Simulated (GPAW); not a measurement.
Entries from a set of simulations; values are calculated unless marked as measured.

## STM contrast on 1T-MnSSe monolayer

The cell holds 3 atoms: 1 Se, 1 Mn and 1 S. Cell: a = 3.402 Å, b = 3.402 Å, c = 20.770 Å, α = 90.0°, β = 90.0°, γ = 120.0°. Vacuum lies along c.

```xyz
3
Lattice="3.4019 0.0000 0.0000 -1.7010 2.9462 0.0000 0.0000 0.0000 20.7703" Properties=species:S:1:pos:R:3
Se    1.7010    0.9821    9.0000
Mn    0.0000    0.0000   10.5046
S     0.0000    1.9641   11.7703
```

| Quantity | Value |
| --- | --- |
| method | GPAW, PAW setups; slab in vacuum (and 1 further level or step) |
| program | GPAW 26.7.0 |
| settings of one run | mode pw, cutoff 400 eV, PBE, k mesh (9, 9), fermi-dirac smearing, smearing width 0.05 eV, nbands 160, dipole on, probe 6.8 Å, height 3.5 Å, vac 9 Å, STM (-1, 1) V, collinear spin, starting moments 0 4 0 μB |
| cost | 3 runs, 8.2 min in all on 1 thread of Intel Xeon 6975P-C (Granite Rapids), shared host (the runs of this entry) |
| notes | The images are of Tersoff-Hamann type: an s-wave tip, no tip-sample forces, heights closer than in a microscope. The relaxation of atoms and cell ran in a fully periodic cell without the dipole layer, so the atoms of this polar layer felt a small spurious field. One magnetic start was tried; another order may lie lower. The layer’s cell and atoms come from the relaxation; spin-orbit coupling and temperature are left out. |
| work function, upper and lower face | 5.574 and 5.069 eV |
| dipole along the normal | -0.0278 e Å |
| corrugation at -1 V | 0.173 Å |
| corrugation at 1 V | 0.195 Å |

The tip height varies by 0.17 to 0.19 Å over the cell, much the same at every bias tried. Negative sample bias images filled states, positive bias empty ones. The two faces differ by 0.51 eV, the step that the slab's dipole makes (e p/(ε0 A) gives 0.50 eV), so the dipole layer is needed.

[Logs are printed without paths, hosts, clocks, repeated set-up lines and the standing remarks that a program may print on its own settings, such as how far it seeks lower states.]

[Hosts, paths, dates, database ids (printed as entryN), source tags and the programs' standing remarks are cut or masked in the printed files.]
